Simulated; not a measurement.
# Simulated STM of Ta(110)-(2x2)-Te, hollow site

What would an STM show on Ta(110)-(2x2)-Te, hollow site at several biases?

Method: plane-wave DFT, LDA, built-in PAW, in the first sound run; inputs show where later runs differ.

**1. The starting structure**

The cell holds 17 atoms: 16 Ta and 1 Te. Its edges and angles: a = 5.733 Å, b = 5.733 Å, c = 26.729 Å, α = 90.0°, β = 90.0°, γ = 70.5°. Vacuum lies along c.

**2. Relaxing the slab**

The structure is relaxed first, because levels and dipoles at a surface follow the positions of the outer atoms.

The input, input.yaml:

```yaml
crystal:
  lattice:
    - [5.7330881731, 0.0, 0.0]
    - [1.911029391, 5.4052073657, 0.0]
    - [0.0, 0.0, 26.7294857125]
  atoms:
    - { symbol: Ta, position: [0.0, 0.0, 0.3180008808] }
    - { symbol: Ta, position: [0.0, 0.5, 0.3180008808] }
    - { symbol: Ta, position: [0.5, 0.0, 0.3180008808] }
    - { symbol: Ta, position: [0.5, 0.5, 0.3180008808] }
    - { symbol: Ta, position: [0.25, 0.25, 0.4055642358] }
    - { symbol: Ta, position: [0.25, 0.75, 0.4055642358] }
    - { symbol: Ta, position: [0.75, 0.25, 0.4055642358] }
    - { symbol: Ta, position: [0.75, 0.75, 0.4055642358] }
    - { symbol: Ta, position: [0.0, 0.0, 0.4931275908] }
    - { symbol: Ta, position: [0.0, 0.5, 0.4931275908] }
    - { symbol: Ta, position: [0.5, 0.0, 0.4931275908] }
    - { symbol: Ta, position: [0.5, 0.5, 0.4931275908] }
    - { symbol: Ta, position: [0.25, 0.25, 0.5806909457] }
    - { symbol: Ta, position: [0.25, 0.75, 0.5806909457] }
    - { symbol: Ta, position: [0.75, 0.25, 0.5806909457] }
    - { symbol: Ta, position: [0.75, 0.75, 0.5806909457] }
    - { symbol: Te, position: [0.42, 0.42, 0.6819991192] }
kpoints:
  mp_grid: { grid: [5, 5, 1] }
hamiltonian:
  xc: lda
scf:
  occupations: { method: fermi_dirac, width: 0.1 }
  convergence: { dr2_threshold: 1.0e-08 }
efield:
  axis: 3
  dipole_correction: true
  ramp_position: 0.97
  ramp_width: 0.06
relax:
  f_tol: 0.015
  max_steps: 90
  constraints: [{ sites: [0, 1, 2, 3, 4, 5, 6, 7] }]
output:
  write_potential: true
  write_density: true
  volumetric_format: npy
```

Run with:

```sh
$ dft run input.yaml --threads 4 --pin off --max-ram 12288MiB --backend cpu --events-out ev --progress --plain --runs-dir out
```

Numbers of over 12 decimals in the logs are rounded to 6 here.

The log of the run:

```text
Engine: dft, aarch64-unknown-linux-gnu
Pseudopotentials: kind: paw
Pseudopotential: Ta, paw, valence charge 13, recommended cutoff 420 eV (normal), Ta.paw
Pseudopotential: Te, paw, valence charge 16, recommended cutoff 420 eV (normal), Te.paw
Functional definition: SPW92
  exchange = slater_x
  correlation = pw_c
Crystal: 17 atoms, lattice volume = 828.307 Å³
Basis set: ecut = 420 eV, 16233 PW (Γ)
Bands: 135, of which v1, the nominal top of the filled ones, is band 112 counted from 1 (111 counted from 0)
Symmetry: 2 space group operations
Space group: Cm (ITA 8), of the structure as read, at distance tolerance 9.4e-5 Å
k-points: 9 of 25 (time reversal used)
Non-local potential: Ta, projectors of the file, l = 0: 3, l = 1: 2, l = 2: 2, l = 3: 1
Non-local potential: Te, projectors of the file, l = 0: 2, l = 1: 2, l = 2: 2, l = 3: 2
PAW form: soft (Blöchl's): semilocal exchange-correlation on the pseudo side does not see the compensation charge
PAW frozen core: Ta, regenerated for the run's functional, and the local potential with it (the file was generated under x = pbe(κ = 0.804, μ = 0.219515), c = pbe(β = 0.066725))
PAW frozen core: Te, regenerated for the run's functional, and the local potential with it (the file was generated under x = pbe(κ = 0.804, μ = 0.219515), c = pbe(β = 0.066725))
PAW one-centre angular grid: Ta, 590 points (default); XC on 64 Gauss nodes
PAW one-centre angular grid: Te, 590 points (default); XC on 64 Gauss nodes
Initial density: superposition of atomic densities (neutral atoms: chi_scale 0, normalization atom), corrected by the library's trained network
Initial wavefunctions: pseudopotential atomic-orbital guess
Functional: x = slater, c = lda
SCF iter   1: F=—  HF=-161739.618772 eV  |F-HF|=—  |Δ(HF+E_count)|=         —  Δρ=7.25e-3  dr2=1.04e1  ethr=1.77e-3  p=-0.001 e·Å  D=-2.07e-4 V/Å  ΔV_dip=0.01 eV  dr2_dipole=1.73e0  V_vac-E_F(+/−)=5.33/5.32 eV  ⟨swp⟩=10.0  Hψ=6080  notcnv=0
efield: sawtooth ramp at fractional position 0.9700 (set: `efield.ramp_position`, or a place that a band, a saddle search or an elastic batch's reference lends), width 0.0600; the density the first Hamiltonian is built on has a dipole p = -0.001 e·Å; the dipole correction subtracts the counter field D = -2.07e-4 V/Å, which shifts the + side's vacuum level by +0.01 eV against the − side's; the planar-averaged density in the ramp window peaks in size at 2.8e-5 e/Å³
preconditioner: auto → LDOS  [metal: Δε(μ)=0.011 eV  Ē_g=3.869 eV  σ=0.100 eV  W_gap=0.03  n_scr=126 (ndim 8)  ℏωp=12.0 eV  f_vac=0.534  D(μ)=22.45/eV (n_scr^D=134)  β→1.0]
SCF iter   2: F=—  HF=-161739.320793 eV  |F-HF|=—  |Δ(HF+E_count)|=   2.98e-1  Δρ=2.20e-3  dr2=6.65e-2  ethr=1.77e-3  p=-0.021 e·Å  D=-4.51e-3 V/Å  ΔV_dip=0.12 eV  dr2_dipole=2.73e-5  V_vac-E_F(+/−)=5.15/5.03 eV  ⟨swp⟩=3.1  Hψ=1586  notcnv=0  defer=5
SCF iter   3: F=—  HF=-161739.322224 eV  |F-HF|=—  |Δ(HF+E_count)|=   1.43e-3  Δρ=6.65e-4  dr2=1.67e-2  ethr=2.97e-5  p=-0.018 e·Å  D=-3.87e-3 V/Å  ΔV_dip=0.10 eV  dr2_dipole=4.67e-8  V_vac-E_F(+/−)=5.15/5.05 eV  ⟨swp⟩=3.0  Hψ=2629  notcnv=0  defer=7
SCF iter   4: F=—  HF=-161739.321327 eV  |F-HF|=—  |Δ(HF+E_count)|=   8.97e-4  Δρ=1.84e-4  dr2=4.70e-4  ethr=7.47e-6  p=-0.020 e·Å  D=-4.27e-3 V/Å  ΔV_dip=0.11 eV  dr2_dipole=2.09e-5  V_vac-E_F(+/−)=5.14/5.03 eV  ⟨swp⟩=2.2  Hψ=1701  notcnv=0  defer=7
SCF iter   5: F=—  HF=-161739.321312 eV  |F-HF|=—  |Δ(HF+E_count)|=   1.52e-5  Δρ=6.36e-5  dr2=5.58e-5  ethr=2.10e-7  p=-0.020 e·Å  D=-4.32e-3 V/Å  ΔV_dip=0.12 eV  dr2_dipole=4.13e-6  V_vac-E_F(+/−)=5.14/5.02 eV  ⟨swp⟩=3.1  Hψ=2491  notcnv=0  defer=7
SCF iter   6: F=—  HF=-161739.321321 eV  |F-HF|=—  |Δ(HF+E_count)|=   9.57e-6  Δρ=2.34e-5  dr2=8.54e-6  ethr=2.49e-8  p=-0.020 e·Å  D=-4.33e-3 V/Å  ΔV_dip=0.12 eV  dr2_dipole=7.19e-7  V_vac-E_F(+/−)=5.14/5.02 eV  ⟨swp⟩=2.4  Hψ=2282  notcnv=0  defer=7
SCF iter   7: F=—  HF=-161739.320878 eV  |F-HF|=—  |Δ(HF+E_count)|=   4.43e-4  Δρ=5.74e-6  dr2=3.37e-7  ethr=3.81e-9  p=-0.020 e·Å  D=-4.34e-3 V/Å  ΔV_dip=0.12 eV  dr2_dipole=3.02e-9  V_vac-E_F(+/−)=5.14/5.02 eV  ⟨swp⟩=2.1  Hψ=1779  notcnv=0  defer=6
SCF iter   8: F=—  HF=-161739.320879 eV  |F-HF|=—  |Δ(HF+E_count)|=   1.81e-7  Δρ=1.72e-6  dr2=3.03e-8  ethr=1.50e-10  p=-0.020 e·Å  D=-4.34e-3 V/Å  ΔV_dip=0.12 eV  dr2_dipole=1.80e-11  V_vac-E_F(+/−)=5.14/5.02 eV  ⟨swp⟩=2.7  Hψ=2195  notcnv=0  defer=6
SCF iter   9: F=-161739.320879 eV  HF=-161739.320879 eV  |F-HF|=8.73e-11  |Δ(HF+E_count)|=   5.04e-8  Δρ=5.64e-7  dr2=3.85e-9  ethr=4.46e-12  p=-0.020 e·Å  D=-4.34e-3 V/Å  ΔV_dip=0.12 eV  dr2_dipole=5.51e-10  V_vac-E_F(+/−)=5.14/5.02 eV  ⟨swp⟩=11.0  Hψ=8700  notcnv=0
SCF 1 converged in 9 iterations: F = -161739.320879 eV  dr2 = 3.85e-9
  greatest PAW one-centre occupation: 1.000 electrons in one spin orbital (limit 2), on the Ta atom at site 7 (counted from 0), in its partial waves of l = 0
relax step   1: F+E_penalty+E_count = -161739.32087864 eV  Δ(F+E_penalty+E_count) = +0.000e0 eV  max|allowed force component| = 3.211e0 eV/Å  Δτ_max = 0.0000 Å  (9 SCF iters, accepted)
Initial density: handed on by an earlier stage of this run
Initial wavefunctions: those handed on with the density
iter 1 solved again at ethr=1.92e-4 eV; its pass at ethr=3.10e-3 eV (dr2=4.29e-1 eV) is discarded
SCF iter   1: F=—  HF=-161740.014225 eV  |F-HF|=—  |Δ(HF+E_count)|=         —  Δρ=3.03e-3  dr2=5.43e-1  ethr=1.92e-4  p=-0.020 e·Å  D=-4.34e-3 V/Å  ΔV_dip=0.12 eV  dr2_dipole=6.48e-2  V_vac-E_F(+/−)=5.15/5.04 eV  ⟨swp⟩=2.0  Hψ=3923  notcnv=0  defer=7
efield: sawtooth ramp at fractional position 0.9700 (set: `efield.ramp_position`, or a place that a band, a saddle search or an elastic batch's reference lends), width 0.0600; the density the first Hamiltonian is built on has a dipole p = -0.020 e·Å; the dipole correction subtracts the counter field D = -4.34e-3 V/Å, which shifts the + side's vacuum level by +0.12 eV against the − side's; the planar-averaged density in the ramp window peaks in size at 4.9e-6 e/Å³
eigensolver tolerance schedule calibrated: the retry pair's looser diagonalisation under-reported the residual by θ = 0.21 (0.17/decade); ethr = c·dr2/N_el runs at the constant in force after the calibration composes with the one it found (an armed cap, an earlier calibration), c = 3.3e-2
preconditioner: auto → LDOS  [metal: Δε(μ)=0.018 eV  Ē_g=3.904 eV  σ=0.100 eV  W_gap=0.04  n_scr=126 (ndim 8)  ℏωp=12.0 eV  f_vac=0.537  D(μ)=22.99/eV (n_scr^D=150)  β→1.0]
[...]
relax step   9: F+E_penalty+E_count = -161741.21190663 eV  Δ(F+E_penalty+E_count) = +5.063e-4 eV  max|allowed force component| = 4.913e-2 eV/Å  Δτ_max = 0.0352 Å  (8 SCF iters, rejected (line search))
SCF iter   1: F=—  HF=-161741.213582 eV  |F-HF|=—  |Δ(HF+E_count)|=         —  Δρ=5.52e-4  dr2=2.09e-3  ethr=1.04e-5  p=0.030 e·Å  D=6.57e-3 V/Å  ΔV_dip=-0.18 eV  dr2_dipole=3.31e-5  V_vac-E_F(+/−)=4.88/5.06 eV  ⟨swp⟩=3.1  Hψ=2591  notcnv=0  defer=12
efield: sawtooth ramp at fractional position 0.9700 (set: `efield.ramp_position`, or a place that a band, a saddle search or an elastic batch's reference lends), width 0.0600; the density the first Hamiltonian is built on has a dipole p = 0.030 e·Å; the dipole correction subtracts the counter field D = 6.57e-3 V/Å, which shifts the + side's vacuum level by -0.18 eV against the − side's; the planar-averaged density in the ramp window peaks in size at 4.3e-6 e/Å³
preconditioner: auto → LDOS  [metal: Δε(μ)=0.016 eV  Ē_g=4.082 eV  σ=0.100 eV  W_gap=0.04  n_scr=126 (ndim 8)  ℏωp=12.0 eV  f_vac=0.555  D(μ)=21.66/eV (n_scr^D=126)  β→1.0]
SCF iter   2: F=—  HF=-161741.213160 eV  |F-HF|=—  |Δ(HF+E_count)|=   4.22e-4  Δρ=1.68e-4  dr2=4.85e-4  ethr=9.33e-7  p=0.030 e·Å  D=6.65e-3 V/Å  ΔV_dip=-0.18 eV  dr2_dipole=5.61e-5  V_vac-E_F(+/−)=4.88/5.06 eV  ⟨swp⟩=3.0  Hψ=2367  notcnv=0  defer=12
SCF iter   3: F=—  HF=-161741.213117 eV  |F-HF|=—  |Δ(HF+E_count)|=   4.38e-5  Δρ=6.97e-5  dr2=1.13e-4  ethr=2.17e-7  p=0.030 e·Å  D=6.58e-3 V/Å  ΔV_dip=-0.18 eV  dr2_dipole=4.50e-6  V_vac-E_F(+/−)=4.88/5.06 eV  ⟨swp⟩=2.4  Hψ=2154  notcnv=0  defer=12
SCF iter   4: F=—  HF=-161741.213086 eV  |F-HF|=—  |Δ(HF+E_count)|=   3.05e-5  Δρ=1.80e-5  dr2=5.30e-6  ethr=5.04e-8  p=0.030 e·Å  D=6.60e-3 V/Å  ΔV_dip=-0.18 eV  dr2_dipole=5.91e-7  V_vac-E_F(+/−)=4.88/5.06 eV  ⟨swp⟩=2.9  Hψ=2155  notcnv=0  defer=12
SCF iter   5: F=—  HF=-161741.212662 eV  |F-HF|=—  |Δ(HF+E_count)|=   4.24e-4  Δρ=6.12e-6  dr2=5.22e-7  ethr=2.37e-9  p=0.030 e·Å  D=6.59e-3 V/Å  ΔV_dip=-0.18 eV  dr2_dipole=5.73e-9  V_vac-E_F(+/−)=4.88/5.06 eV  ⟨swp⟩=3.0  Hψ=2334  notcnv=0  defer=12
SCF iter   6: F=—  HF=-161741.212662 eV  |F-HF|=—  |Δ(HF+E_count)|=   1.49e-7  Δρ=1.61e-6  dr2=3.81e-8  ethr=2.33e-10  p=0.030 e·Å  D=6.59e-3 V/Å  ΔV_dip=-0.18 eV  dr2_dipole=1.30e-9  V_vac-E_F(+/−)=4.88/5.06 eV  ⟨swp⟩=2.1  Hψ=2116  notcnv=0  defer=12
SCF iter   7: F=-161741.212662 eV  HF=-161741.212662 eV  |F-HF|=2.33e-9  |Δ(HF+E_count)|=   2.86e-8  Δρ=6.63e-7  dr2=7.52e-9  ethr=4.46e-12  p=0.030 e·Å  D=6.59e-3 V/Å  ΔV_dip=-0.18 eV  dr2_dipole=2.78e-10  V_vac-E_F(+/−)=4.88/5.06 eV  ⟨swp⟩=10.9  Hψ=9220  notcnv=0
SCF 10 converged in 7 iterations: F = -161741.212662 eV  dr2 = 7.52e-9
relax step  10: F+E_penalty+E_count = -161741.21266230 eV  Δ(F+E_penalty+E_count) = -2.493e-4 eV  max|allowed force component| = 2.809e-3 eV/Å  Δτ_max = 0.0176 Å  (7 SCF iters, accepted)
NSCF: frozen V_eff on 9 k-points
the band table was solved once a step of the walk had ended and its energy, with any forces and stress, was formed, with the checks that follow a solve (5955 applications of the Hamiltonian). They found nothing against the state; the energy, forces and stress were not computed again (output.eigenvalues in the input reference)
WARN: The output density's exchange-correlation potential varies sharply where the density is thin. Do not read a vacuum level from v_tot or v_xc, or from such a field of the output density. On a cell that repeats whose density bears no net charge and no dipole along the vacuum's axis use v_es (v_loc + v_h of the components); under efield.dipole_correction with no amplitude use v_es + v_field, which holds any externa [...]
SCF converged after 7 iterations
Free energy (F): -161741.212662 eV
Harris-Foulkes:  -161741.212662 eV  (|F-HF|=2.33e-9)
Internal energy: -161740.505368 eV  (E = F + TS)
E sigma→0 (E₀):  -161740.859015 eV
Entropy (-TS):   -0.707294 eV (-41.606 meV/atom)
Fermi energy:    3.787842 eV
Dipole field:    D = 0.006599 V/Å  (p = 0.030207 e·Å, saw-weighted, corrected)
Work function:   Φ+ = 4.8830 eV   Φ− = 5.0594 eV
Levels:          The Fermi level and band energies are counted from a zero that moves with the ramp; work functions are not
--- Per-component energies (eV) ---
  E_band       = -5100.208471
  E_kinetic    = 6032.878921
  E_local      = -272269.160357  (includes V_loc(G=0)·N_el)
  E_nonlocal   = 28.577023
  E_hartree    = 133366.401320
  E_xc         = -3582.606033
  E_vxc        = -3356.424280  (∫ρ·V_xc dr)
  E_paw        = -134892.248998  (= ΣΔE_a)
  E_vpaw       = -2270.427655  (= ΣTr[D̂ρ^β])
  E_aug_tail   = 0.002051  (compensation charges beyond the density's cutoff)
  E_efield     = 0.000100  (sawtooth field / dipole correction)
  E_vefield    = 1.551652  (∫n·V_field dr)
  E_ewald      = 109570.829499
  E_core_change = 4.821106  (= ΣΔE_core)
  E_smearing   = -0.707294  (= −TS)
  E_closure    = -0.000000  (closes the sum)
  Σ components = -161741.212662   (vs F -161741.212662, Δ=0.00e0)
--- Forces (eV/Å), atoms counted from 1 ---
  atom   1  Ta     0.00049242     0.00034819     0.91755278
  atom   2  Ta     0.00035995     0.00003002     0.95711934
  atom   3  Ta     0.00014829     0.00032935     0.95711934
  atom   4  Ta     0.00003677     0.00002600     0.96674933
  atom   5  Ta     0.03541291     0.02504071    -0.90489699
  atom   6  Ta     0.04983076    -0.07398200    -0.99449720
  atom   7  Ta    -0.05314064     0.07164155    -0.99449720
  atom   8  Ta    -0.03943071    -0.02788172    -0.90476785
  atom   9  Ta    -0.00022272    -0.00015749    -0.00244367
  atom  10  Ta     0.00088326    -0.00053732     0.00060770
  atom  11  Ta    -0.00021217     0.00101185     0.00060770
  atom  12  Ta     0.00097257     0.00068771     0.00176497
  atom  13  Ta     0.00280935     0.00198651     0.00046255
  atom  14  Ta     0.00026218    -0.00045698    -0.00079245
  atom  15  Ta    -0.00034345     0.00039951    -0.00079245
  atom  16  Ta    -0.00012485    -0.00008829    -0.00029936
  atom  17  Te     0.00225662     0.00159567     0.00119776
  max |Σ_I F_I| component: 1.94e-4 eV/Å
--- Band table (eV; the first three rows and the last of 9) ---
  k-point 0: bands = [... 108 lower, 3.7981, 4.1154, 4.1535, 4.2968, 4.3668, 4.5257, 4.5623, 5.0465, ... 19 higher]
  k-point 1: bands = [... 108 lower, 3.5922, 3.7715, 3.8415, 4.0490, 4.1647, 4.4206, 4.5358, 4.5653, ... 19 higher]
  k-point 2: bands = [... 108 lower, 3.4316, 3.4887, 3.5262, 3.5608, 3.5938, 3.6308, 3.7525, 3.9267, ... 19 higher]
  k-point 8: bands = [... 108 lower, 3.4611, 3.5089, 3.5911, 3.6316, 3.7763, 3.9016, 4.1697, 4.2558, ... 19 higher]
--- Relaxed structure (10 steps of the walk, 9 accepted, 0 SCFs on fresh bases) ---
  F+E_penalty+E_count = -161741.21266230 eV   max|allowed force component| = 2.809e-3 eV/Å
  atoms:
    - { symbol: Ta, position: [0.0, 0.0, 0.318001] }
    - { symbol: Ta, position: [0.0, 0.500000, 0.318001] }
    - { symbol: Ta, position: [0.500000, 0.0, 0.318001] }
    - { symbol: Ta, position: [0.5, 0.5, 0.318001] }
    - { symbol: Ta, position: [0.25, 0.25, 0.405564] }
    - { symbol: Ta, position: [0.250000, 0.75, 0.405564] }
    - { symbol: Ta, position: [0.75, 0.25, 0.405564] }
    - { symbol: Ta, position: [0.750000, 0.750000, 0.405564] }
    - { symbol: Ta, position: [-0.000146101, -0.000146101, 0.487731] }
    - { symbol: Ta, position: [-0.000192971, 0.499865, 0.490264] }
    - { symbol: Ta, position: [0.499865, -0.000192971, 0.490264] }
    - { symbol: Ta, position: [0.499832, 0.499832, 0.491027] }
    - { symbol: Ta, position: [0.253858, 0.253858, 0.571700] }
    - { symbol: Ta, position: [0.227087, 0.772430, 0.571722] }
    - { symbol: Ta, position: [0.772430, 0.227087, 0.571722] }
    - { symbol: Ta, position: [0.745398, 0.745398, 0.571699] }
    - { symbol: Te, position: [0.499263, 0.499263, 0.648702] }
```

Elapsed: 5.5 min, on 4 threads of Arm Neoverse V1, shared host; peak memory 2.4 GiB; 22 min of CPU time.

Relaxation path:

| step | energy less that of the first step (eV) | largest force component (eV/Å) |
| --- | --- | --- |
| 1 | 0.0000 | 3.2111 |
| 2 | -0.6608 | 2.7133 |
| 3 | -1.1458 | 1.6606 |
| 4 | -1.4735 | 0.7150 |
| 5 | -1.7186 | 0.4504 |
| 6 | -1.8322 | 0.2950 |
| 7 | -1.8840 | 0.0714 |
| 8 | -1.8915 | 0.0183 |
| 9 | -1.8910 | 0.0491 |
| 10 | -1.8918 | 0.0028 |

Relaxation step 9 was tried and not accepted.

The run keeps the 2 symmetry operations that it works with, so distortions that break them were not tested.

The atoms that moved most (Å):

| atom | dx | dy | dz | length |
| --- | --- | --- | --- | --- |
| Te17 | 0.606 | 0.428 | -0.890 | 1.159 |
| Ta15 | 0.085 | -0.124 | -0.240 | 0.283 |
| Ta14 | -0.088 | 0.121 | -0.240 | 0.283 |
| Ta16 | -0.035 | -0.025 | -0.240 | 0.244 |
| Ta13 | 0.029 | 0.021 | -0.240 | 0.243 |
| Ta9 | -0.001 | -0.001 | -0.144 | 0.144 |
| Ta10 | -0.001 | -0.001 | -0.077 | 0.077 |
| Ta11 | -0.001 | -0.001 | -0.077 | 0.077 |

Numbers from this step:

```yaml
energy_at_zero_smearing: -161740.8590 eV
work_function_upper_face: 4.883 eV
work_function_lower_face: 5.059 eV
dipole_along_the_normal: 0.03021 e·Å
step_between_the_vacuum_levels: -0.1764 eV
```

The relaxation took 10 steps and lowered the energy by 1.9 eV; the largest force on the free atoms ends at 0.0028 eV/Å.

The work function of the upper face is 4.88 eV.

(Continued in part 2 of 4.)

[Logs are printed without paths, hosts, clocks, repeated set-up lines and the standing remarks that a program may print on its own settings, such as how far it seeks lower states.]

[Hosts, paths, dates, database ids (printed as entryN), source tags and the programs' standing remarks are cut or masked in the printed files.]
